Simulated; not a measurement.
# Simulated STM of Cu(110)-(2x1)-Sb surface alloy

What would an STM show on Cu(110)-(2x1)-Sb surface alloy at several biases?

Program: an electronic-structure code. Level of theory: plane-wave DFT, PBEsol, built-in PAW, in the first sound run; inputs show where later runs differ. Results are calculated unless marked as measured.

### Step 1. The structure

The cell holds 10 atoms: 9 Cu and 1 Sb. Its edges and angles: a = 3.610 Å, b = 5.105 Å, c = 22.517 Å, α = 90.0°, β = 90.0°, γ = 90.0°. Vacuum lies along c.

### Step 2. Relaxing the slab

The structure is relaxed first, because levels and dipoles at a surface follow the positions of the outer atoms.

File input.yaml:

```yaml
crystal:
  lattice:
    - [3.61, 0.0, 0.0]
    - [0.0, 5.1053109602, 0.0]
    - [0.0, 0.0, 22.5173109602]
  atoms:
    - { symbol: Cu, position: [0.0, 0.0, 0.3774873481] }
    - { symbol: Cu, position: [0.0, 0.5, 0.3774873481] }
    - { symbol: Cu, position: [0.5, 0.25, 0.4341694156] }
    - { symbol: Cu, position: [0.5, 0.75, 0.4341694156] }
    - { symbol: Cu, position: [0.0, 0.0, 0.4908514831] }
    - { symbol: Cu, position: [0.0, 0.5, 0.4908514831] }
    - { symbol: Cu, position: [0.5, 0.25, 0.5475335506] }
    - { symbol: Cu, position: [0.5, 0.75, 0.5475335506] }
    - { symbol: Cu, position: [0.0, 0.0, 0.6042156181] }
    - { symbol: Sb, position: [0.0, 0.5, 0.6225126519] }
kpoints:
  mp_grid: { grid: [8, 6, 1] }
hamiltonian:
  xc: pbesol
scf:
  occupations: { method: fermi_dirac, width: 0.1 }
  convergence: { dr2_threshold: 1.0e-08 }
efield:
  axis: 3
  dipole_correction: true
  ramp_position: 0.97
  ramp_width: 0.06
relax:
  f_tol: 0.015
  max_steps: 90
  constraints: [{ sites: [0, 1, 2, 3] }]
output:
  write_potential: true
  write_density: true
  volumetric_format: npy
```

Launch:

```console
> dft run input.yaml --threads 4 --pin off --max-ram 6144MiB --backend cpu --events-out ev --progress --plain --runs-dir out
```

Numbers of over 12 decimals in the logs are rounded to 6 here.

The program printed:

```text
Engine: dft, x86_64-unknown-linux-gnu
Pseudopotentials: kind: paw
Pseudopotential: Cu, paw, valence charge 19, recommended cutoff 420 eV (normal), Cu.paw
Pseudopotential: Sb, paw, valence charge 15, recommended cutoff 420 eV (normal), Sb.paw
Functional definition: PBEsol
  exchange = pbesol_x
  correlation = pbesol_c
Crystal: 10 atoms, lattice volume = 414.998 Å³
Basis set: ecut = 420 eV, 8079 PW (Γ), exchange–correlation on 50×72×320 points (8 copies of the dense FFT grid, shifted against one another)
Bands: 112, of which v1, the nominal top of the filled ones, is band 93 counted from 1 (92 counted from 0)
Symmetry: 4 space group operations
Space group: Pmm2 (ITA 25), of the structure as read, at distance tolerance 7.5e-5 Å
k-points: 20 of 48
Non-local potential: Cu, projectors of the file, l = 0: 3, l = 1: 2, l = 2: 3, l = 3: 1
Non-local potential: Sb, projectors of the file, l = 0: 2, l = 1: 2, l = 2: 2, l = 3: 2
PAW form: soft (Blöchl's): semilocal exchange-correlation on the pseudo side does not see the compensation charge
PAW frozen core: Cu, regenerated for the run's functional, and the local potential with it (the file was generated under x = pbe(κ = 0.804, μ = 0.219515), c = pbe(β = 0.066725))
PAW frozen core: Sb, regenerated for the run's functional, and the local potential with it (the file was generated under x = pbe(κ = 0.804, μ = 0.219515), c = pbe(β = 0.066725))
PAW one-centre angular grid: Cu, 590 points (default); XC on 64 Gauss nodes
PAW one-centre angular grid: Sb, 590 points (default); XC on 64 Gauss nodes
Initial density: superposition of atomic densities (neutral atoms: chi_scale 0, normalization atom), corrected by the library's trained network
Initial wavefunctions: pseudopotential atomic-orbital guess
Functional: x = pbesol(κ = 0.804, μ = 0.123457), c = pbesol(β = 0.046)
SCF iter   1: F=—  HF=-65703.861684 eV  |F-HF|=—  |Δ(HF+E_count)|=         —  Δρ=1.01e-2  dr2=3.22e-1  ethr=1.77e-3  p=-0.003 e·Å  D=-1.14e-3 V/Å  ΔV_dip=0.03 eV  dr2_dipole=5.45e-3  V_vac-E_F(+/−)=4.41/4.38 eV  ⟨swp⟩=8.6  Hψ=10175  notcnv=0  defer=89
efield: sawtooth ramp at fractional position 0.9700 (set: `efield.ramp_position`, or a place that a band, a saddle search or an elastic batch's reference lends), width 0.0600; the density the first Hamiltonian is built on has a dipole p = -0.003 e·Å; the dipole correction subtracts the counter field D = -1.14e-3 V/Å, which shifts the + side's vacuum level by +0.03 eV against the − side's; the planar-averaged density in the ramp window peaks in size at 9.4e-6 e/Å³
preconditioner: auto → LDOS  [metal: Δε(μ)=0.074 eV  Ē_g=9.921 eV  σ=0.100 eV  W_gap=0.18  n_scr=96 (ndim 8)  ℏωp=19.5 eV  f_vac=0.633  D(μ)=3.54/eV (n_scr^D=10)  β→1.0]
SCF iter   2: F=—  HF=-65704.210940 eV  |F-HF|=—  |Δ(HF+E_count)|=   3.49e-1  Δρ=2.62e-2  dr2=1.55e0  ethr=1.73e-4  p=0.014 e·Å  D=5.94e-3 V/Å  ΔV_dip=-0.13 eV  dr2_dipole=6.71e-7  V_vac-E_F(+/−)=4.59/4.73 eV  ⟨swp⟩=3.0  Hψ=5728  notcnv=0  defer=170
SCF iter   3: F=—  HF=-65703.826869 eV  |F-HF|=—  |Δ(HF+E_count)|=   3.84e-1  Δρ=5.13e-3  dr2=7.11e-2  ethr=1.73e-4  p=0.007 e·Å  D=2.93e-3 V/Å  ΔV_dip=-0.07 eV  dr2_dipole=1.12e-3  V_vac-E_F(+/−)=4.53/4.59 eV  ⟨swp⟩=2.1  Hψ=4143  notcnv=0  defer=170
SCF iter   4: F=—  HF=-65703.812748 eV  |F-HF|=—  |Δ(HF+E_count)|=   1.41e-2  Δρ=1.60e-3  dr2=6.48e-3  ethr=3.82e-5  p=0.008 e·Å  D=3.37e-3 V/Å  ΔV_dip=-0.08 eV  dr2_dipole=2.00e-5  V_vac-E_F(+/−)=4.52/4.59 eV  ⟨swp⟩=2.0  Hψ=3663  notcnv=0  defer=166
SCF iter   5: F=—  HF=-65703.811614 eV  |F-HF|=—  |Δ(HF+E_count)|=   1.13e-3  Δρ=5.67e-4  dr2=1.02e-3  ethr=3.49e-6  p=0.008 e·Å  D=3.38e-3 V/Å  ΔV_dip=-0.08 eV  dr2_dipole=7.47e-6  V_vac-E_F(+/−)=4.52/4.60 eV  ⟨swp⟩=2.2  Hψ=3457  notcnv=0  defer=166
SCF iter   6: F=—  HF=-65703.811545 eV  |F-HF|=—  |Δ(HF+E_count)|=   6.86e-5  Δρ=1.68e-4  dr2=9.77e-5  ethr=5.47e-7  p=0.009 e·Å  D=3.72e-3 V/Å  ΔV_dip=-0.08 eV  dr2_dipole=1.20e-6  V_vac-E_F(+/−)=4.52/4.61 eV  ⟨swp⟩=2.0  Hψ=3017  notcnv=0  defer=166
SCF iter   7: F=—  HF=-65703.811534 eV  |F-HF|=—  |Δ(HF+E_count)|=   1.12e-5  Δρ=6.42e-5  dr2=1.55e-5  ethr=5.25e-8  p=0.009 e·Å  D=3.82e-3 V/Å  ΔV_dip=-0.09 eV  dr2_dipole=9.48e-7  V_vac-E_F(+/−)=4.52/4.61 eV  ⟨swp⟩=2.0  Hψ=3109  notcnv=0  defer=166
SCF iter   8: F=—  HF=-65703.811359 eV  |F-HF|=—  |Δ(HF+E_count)|=   1.75e-4  Δρ=2.92e-5  dr2=4.03e-6  ethr=8.31e-9  p=0.009 e·Å  D=3.92e-3 V/Å  ΔV_dip=-0.09 eV  dr2_dipole=7.73e-7  V_vac-E_F(+/−)=4.52/4.61 eV  ⟨swp⟩=2.0  Hψ=3121  notcnv=0  defer=166
SCF iter   9: F=—  HF=-65703.811363 eV  |F-HF|=—  |Δ(HF+E_count)|=   4.53e-6  Δρ=2.28e-5  dr2=1.91e-6  ethr=2.17e-9  p=0.009 e·Å  D=4.00e-3 V/Å  ΔV_dip=-0.09 eV  dr2_dipole=2.68e-7  V_vac-E_F(+/−)=4.52/4.61 eV  ⟨swp⟩=2.2  Hψ=3056  notcnv=0  defer=166
SCF iter  10: F=—  HF=-65703.811363 eV  |F-HF|=—  |Δ(HF+E_count)|=   3.27e-8  Δρ=9.34e-6  dr2=3.68e-7  ethr=1.02e-9  p=0.009 e·Å  D=4.04e-3 V/Å  ΔV_dip=-0.09 eV  dr2_dipole=7.73e-8  V_vac-E_F(+/−)=4.52/4.62 eV  ⟨swp⟩=2.0  Hψ=3025  notcnv=0  defer=166
SCF iter  11: F=—  HF=-65703.811363 eV  |F-HF|=—  |Δ(HF+E_count)|=   1.40e-7  Δρ=3.58e-6  dr2=6.10e-8  ethr=1.98e-10  p=0.009 e·Å  D=4.06e-3 V/Å  ΔV_dip=-0.09 eV  dr2_dipole=1.32e-8  V_vac-E_F(+/−)=4.52/4.62 eV  ⟨swp⟩=2.0  Hψ=3071  notcnv=0  defer=166
SCF iter  12: F=-65703.811364 eV  HF=-65703.811364 eV  |F-HF|=2.10e-8  |Δ(HF+E_count)|=   1.71e-7  Δρ=1.30e-6  dr2=5.53e-9  ethr=5.38e-12  p=0.009 e·Å  D=4.06e-3 V/Å  ΔV_dip=-0.09 eV  dr2_dipole=5.96e-11  V_vac-E_F(+/−)=4.52/4.62 eV  ⟨swp⟩=8.0  Hψ=15608  notcnv=0
SCF 1 converged in 12 iterations: F = -65703.811364 eV  dr2 = 5.53e-9
  greatest PAW one-centre occupation: 1.000 electrons in one spin orbital (limit 2), on the Cu atom at site 1 (counted from 0), in its partial waves of l = 0
relax step   1: F+E_penalty+E_count = -65703.81136357 eV  Δ(F+E_penalty+E_count) = +0.000e0 eV  max|allowed force component| = 3.964e-1 eV/Å  Δτ_max = 0.0000 Å  (12 SCF iters, accepted)
Initial density: handed on by an earlier stage of this run
Initial wavefunctions: those handed on with the density
iter 1 solved again at ethr=1.80e-5 eV; its pass at ethr=3.10e-3 eV (dr2=3.35e-2 eV) is discarded
SCF iter   1: F=—  HF=-65703.857119 eV  |F-HF|=—  |Δ(HF+E_count)|=         —  Δρ=3.78e-3  dr2=3.20e-2  ethr=1.80e-5  p=0.009 e·Å  D=4.06e-3 V/Å  ΔV_dip=-0.09 eV  dr2_dipole=3.88e-4  V_vac-E_F(+/−)=4.51/4.60 eV  ⟨swp⟩=2.0  Hψ=8531  notcnv=0  defer=162
[...]
SCF iter  10: F=—  HF=-65703.858077 eV  |F-HF|=—  |Δ(HF+E_count)|=   1.43e-7  Δρ=4.11e-6  dr2=5.22e-8  ethr=1.23e-10  p=0.009 e·Å  D=4.11e-3 V/Å  ΔV_dip=-0.09 eV  dr2_dipole=2.31e-10  V_vac-E_F(+/−)=4.51/4.60 eV  ⟨swp⟩=2.0  Hψ=3252  notcnv=0  defer=161
SCF iter  11: F=-65703.858077 eV  HF=-65703.858077 eV  |F-HF|=5.32e-8  |Δ(HF+E_count)|=   2.27e-7  Δρ=1.60e-6  dr2=7.10e-9  ethr=5.38e-12  p=0.009 e·Å  D=4.11e-3 V/Å  ΔV_dip=-0.09 eV  dr2_dipole=6.11e-11  V_vac-E_F(+/−)=4.51/4.60 eV  ⟨swp⟩=8.1  Hψ=15895  notcnv=0
SCF 3 converged in 11 iterations: F = -65703.858077 eV  dr2 = 7.10e-9
relax step   3: F+E_penalty+E_count = -65703.85807683 eV  Δ(F+E_penalty+E_count) = -1.249e-2 eV  max|allowed force component| = 6.435e-2 eV/Å  Δτ_max = 0.0728 Å  (11 SCF iters, accepted)
SCF iter   1: F=—  HF=-65703.861079 eV  |F-HF|=—  |Δ(HF+E_count)|=         —  Δρ=1.13e-3  dr2=2.81e-3  ethr=1.94e-5  p=0.009 e·Å  D=4.11e-3 V/Å  ΔV_dip=-0.09 eV  dr2_dipole=3.49e-5  V_vac-E_F(+/−)=4.51/4.61 eV  ⟨swp⟩=3.2  Hψ=4335  notcnv=0  defer=162
efield: sawtooth ramp at fractional position 0.9700 (set: `efield.ramp_position`, or a place that a band, a saddle search or an elastic batch's reference lends), width 0.0600; the density the first Hamiltonian is built on has a dipole p = 0.009 e·Å; the dipole correction subtracts the counter field D = 4.11e-3 V/Å, which shifts the + side's vacuum level by -0.09 eV against the − side's; the planar-averaged density in the ramp window peaks in size at 3.6e-6 e/Å³
preconditioner: auto → LDOS  [metal: Δε(μ)=0.017 eV  Ē_g=10.172 eV  σ=0.100 eV  W_gap=0.04  n_scr=96 (ndim 8)  ℏωp=19.5 eV  f_vac=0.638  D(μ)=3.80/eV (n_scr^D=14)  β→1.0]
SCF iter   2: F=—  HF=-65703.860332 eV  |F-HF|=—  |Δ(HF+E_count)|=   7.48e-4  Δρ=8.97e-4  dr2=2.23e-3  ethr=1.51e-6  p=0.008 e·Å  D=3.32e-3 V/Å  ΔV_dip=-0.07 eV  dr2_dipole=2.62e-5  V_vac-E_F(+/−)=4.53/4.60 eV  ⟨swp⟩=2.8  Hψ=4657  notcnv=0  defer=162
SCF iter   3: F=—  HF=-65703.860248 eV  |F-HF|=—  |Δ(HF+E_count)|=   8.36e-5  Δρ=9.21e-4  dr2=2.18e-3  ethr=1.20e-6  p=0.009 e·Å  D=3.86e-3 V/Å  ΔV_dip=-0.09 eV  dr2_dipole=1.19e-5  V_vac-E_F(+/−)=4.52/4.60 eV  ⟨swp⟩=2.0  Hψ=3913  notcnv=0  defer=162
SCF iter   4: F=—  HF=-65703.859907 eV  |F-HF|=—  |Δ(HF+E_count)|=   3.41e-4  Δρ=3.77e-4  dr2=3.60e-4  ethr=1.17e-6  p=0.009 e·Å  D=3.86e-3 V/Å  ΔV_dip=-0.09 eV  dr2_dipole=1.32e-7  V_vac-E_F(+/−)=4.52/4.60 eV  ⟨swp⟩=2.0  Hψ=2760  notcnv=0  defer=162
SCF iter   5: F=—  HF=-65703.859835 eV  |F-HF|=—  |Δ(HF+E_count)|=   7.18e-5  Δρ=1.09e-4  dr2=3.00e-5  ethr=1.94e-7  p=0.009 e·Å  D=3.79e-3 V/Å  ΔV_dip=-0.09 eV  dr2_dipole=2.75e-8  V_vac-E_F(+/−)=4.52/4.60 eV  ⟨swp⟩=2.0  Hψ=3622  notcnv=0  defer=162
SCF iter   6: F=—  HF=-65703.859820 eV  |F-HF|=—  |Δ(HF+E_count)|=   1.58e-5  Δρ=2.13e-5  dr2=1.28e-6  ethr=1.61e-8  p=0.009 e·Å  D=3.77e-3 V/Å  ΔV_dip=-0.08 eV  dr2_dipole=1.25e-8  V_vac-E_F(+/−)=4.52/4.60 eV  ⟨swp⟩=2.0  Hψ=3621  notcnv=0  defer=162
SCF iter   7: F=—  HF=-65703.859616 eV  |F-HF|=—  |Δ(HF+E_count)|=   2.03e-4  Δρ=9.68e-6  dr2=2.65e-7  ethr=6.91e-10  p=0.009 e·Å  D=3.77e-3 V/Å  ΔV_dip=-0.08 eV  dr2_dipole=1.82e-8  V_vac-E_F(+/−)=4.52/4.60 eV  ⟨swp⟩=2.9  Hψ=4121  notcnv=0  defer=162
SCF iter   8: F=—  HF=-65703.859617 eV  |F-HF|=—  |Δ(HF+E_count)|=   5.42e-7  Δρ=8.87e-6  dr2=2.39e-7  ethr=1.43e-10  p=0.009 e·Å  D=3.76e-3 V/Å  ΔV_dip=-0.08 eV  dr2_dipole=1.00e-8  V_vac-E_F(+/−)=4.52/4.60 eV  ⟨swp⟩=2.1  Hψ=3222  notcnv=0  defer=162
SCF iter   9: F=—  HF=-65703.859617 eV  |F-HF|=—  |Δ(HF+E_count)|=   4.06e-8  Δρ=2.64e-6  dr2=2.93e-8  ethr=1.28e-10  p=0.009 e·Å  D=3.76e-3 V/Å  ΔV_dip=-0.08 eV  dr2_dipole=2.00e-9  V_vac-E_F(+/−)=4.52/4.60 eV  ⟨swp⟩=2.1  Hψ=2789  notcnv=0  defer=162
SCF iter  10: F=-65703.859617 eV  HF=-65703.859617 eV  |F-HF|=1.69e-8  |Δ(HF+E_count)|=   1.54e-8  Δρ=1.03e-6  dr2=2.88e-9  ethr=5.38e-12  p=0.009 e·Å  D=3.76e-3 V/Å  ΔV_dip=-0.08 eV  dr2_dipole=1.95e-10  V_vac-E_F(+/−)=4.52/4.60 eV  ⟨swp⟩=9.7  Hψ=14770  notcnv=0
SCF 4 converged in 10 iterations: F = -65703.859617 eV  dr2 = 2.88e-9
relax step   4: F+E_penalty+E_count = -65703.85961694 eV  Δ(F+E_penalty+E_count) = -1.540e-3 eV  max|allowed force component| = 2.083e-3 eV/Å  Δτ_max = 0.0216 Å  (10 SCF iters, accepted)
NSCF: frozen V_eff on 20 k-points
the band table was solved once a step of the walk had ended and its energy, with any forces and stress, was formed, with the checks that follow a solve (12521 applications of the Hamiltonian). They found nothing against the state; the energy, forces and stress were not computed again (output.eigenvalues in the input reference)
SCF converged after 10 iterations
Free energy (F): -65703.859617 eV
Harris-Foulkes:  -65703.859617 eV  (|F-HF|=1.69e-8)
Internal energy: -65703.736225 eV  (E = F + TS)
E sigma→0 (E₀):  -65703.797921 eV
Entropy (-TS):   -0.123392 eV (-12.339 meV/atom)
Fermi energy:    1.909995 eV
Dipole field:    D = 0.003747 V/Å  (p = 0.008594 e·Å, saw-weighted, corrected)
Work function:   Φ+ = 4.5194 eV   Φ− = 4.6038 eV
Levels:          The Fermi level and band energies are counted from a zero that moves with the ramp; work functions are not
--- Per-component energies (eV) ---
  E_band       = -6029.633389
  E_kinetic    = 2907.468238
  E_local      = -370492.671921  (includes V_loc(G=0)·N_el)
  E_nonlocal   = 3905.768853
  E_hartree    = 181672.691959
  E_xc         = -932.620710
  E_vxc        = -1126.951112  (∫ρ·V_xc dr)
  E_paw        = -19152.836082  (= ΣΔE_a)
  E_vpaw       = -4568.833567  (= ΣTr[D̂ρ^β])
  E_aug_tail   = 0.002249  (compensation charges beyond the density's cutoff)
  E_efield     = 0.000016  (sawtooth field / dipole correction)
  E_vefield    = 0.190569  (∫n·V_field dr)
  E_ewald      = 136386.273497
  E_core_change = 2.187677  (= ΣΔE_core)
  E_smearing   = -0.123392  (= −TS)
  E_closure    = 0.000000  (closes the sum)
  Σ components = -65703.859617   (vs F -65703.859617, Δ=0.00e0)
--- Forces (eV/Å), atoms counted from 1 ---
  atom   1  Cu     0.00000000     0.00000000     0.45978620
  atom   2  Cu     0.00000000     0.00000000     0.62289059
  atom   3  Cu     0.00000000    -0.02033278    -0.53933647
  atom   4  Cu     0.00000000     0.02033278    -0.53933647
  atom   5  Cu     0.00000000     0.00000000    -0.00040952
  atom   6  Cu     0.00000000     0.00000000    -0.00208298
  atom   7  Cu     0.00000000     0.00149605    -0.00004838
  atom   8  Cu     0.00000000    -0.00149605    -0.00004838
  atom   9  Cu     0.00000000     0.00000000    -0.00196458
  atom  10  Sb     0.00000000     0.00000000     0.00056541
  max |Σ_I F_I| component: 1.54e-5 eV/Å
--- Band table (eV; the first three rows and the last of 20) ---
  k-point 0: bands = [... 89 lower, 0.6509, 0.9588, 1.2297, 1.9292, 2.2447, 2.9898, 3.3158, 3.6168, ... 15 higher]
  k-point 1: bands = [... 89 lower, 0.4489, 0.8920, 1.2816, 1.7155, 2.7157, 3.2515, 3.7254, 3.9531, ... 15 higher]
  k-point 2: bands = [... 89 lower, 0.4372, 0.4562, 1.0353, 1.7140, 3.4133, 3.8196, 4.5135, 4.7898, ... 15 higher]
  k-point 19: bands = [... 89 lower, 0.6024, 0.8961, 1.3012, 1.3393, 1.7935, 1.8203, 2.9409, 3.2627, ... 15 higher]
--- Relaxed structure (4 steps of the walk, 4 accepted, 0 SCFs on fresh bases) ---
  F+E_penalty+E_count = -65703.85961694 eV   max|allowed force component| = 2.083e-3 eV/Å
  atoms:
    - { symbol: Cu, position: [0.0, 0.0, 0.377487] }
    - { symbol: Cu, position: [0.0, 0.5, 0.377487] }
    - { symbol: Cu, position: [0.5, 0.25, 0.4341694156] }
    - { symbol: Cu, position: [0.5, 0.750000, 0.4341694156] }
    - { symbol: Cu, position: [0.0, 0.0, 0.487923] }
    - { symbol: Cu, position: [0.0, 0.5, 0.489501] }
    - { symbol: Cu, position: [0.5, 0.250491, 0.545348] }
    - { symbol: Cu, position: [0.5, 0.749509, 0.545348] }
    - { symbol: Cu, position: [0.0, 0.0, 0.597184] }
    - { symbol: Sb, position: [0.0, 0.5, 0.617206] }
```

Wall time 82 s (4 threads of AMD EPYC 7B13 (Zen 3), shared host); peak memory 1.6 GiB; 5.3 min of CPU time.

Step by step:

```tsv
step	energy less that of the first step (eV)	largest force component (eV/Å)
1	0.0000	0.3964
2	-0.0342	0.2488
3	-0.0467	0.0644
4	-0.0483	0.0021
```

Forces are held to the 4 operations that the run works with; a distortion that breaks them can't arise in this run.

The atoms that moved most (Å):

```tsv
atom	dx	dy	dz	length
Cu9	0.000	0.000	-0.158	0.158
Sb10	0.000	0.000	-0.119	0.119
Cu5	0.000	0.000	-0.066	0.066
Cu8	0.000	-0.003	-0.049	0.049
Cu7	0.000	0.003	-0.049	0.049
Cu6	0.000	0.000	-0.030	0.030
```

Numbers from this step:

```
energy at zero smearing        : -65703.7979 eV
work function, upper face      : 4.519 eV
work function, lower face      : 4.604 eV
dipole along the normal        : 0.008594 e·Å
step between the vacuum levels : -0.08438 eV
```

The relaxation took 4 steps and lowered the energy by 0.048 eV; the largest force on the free atoms ends at 0.0021 eV/Å.

The work function of the upper face is 4.52 eV.

(Part 1 of 3 ends here.)

[Logs are printed without paths, hosts, clocks, repeated set-up lines and the standing remarks that a program may print on its own settings, such as how far it seeks lower states.]

[Hosts, paths, dates, database ids (printed as entryN), source tags and the programs' standing remarks are cut or masked in the printed files.]
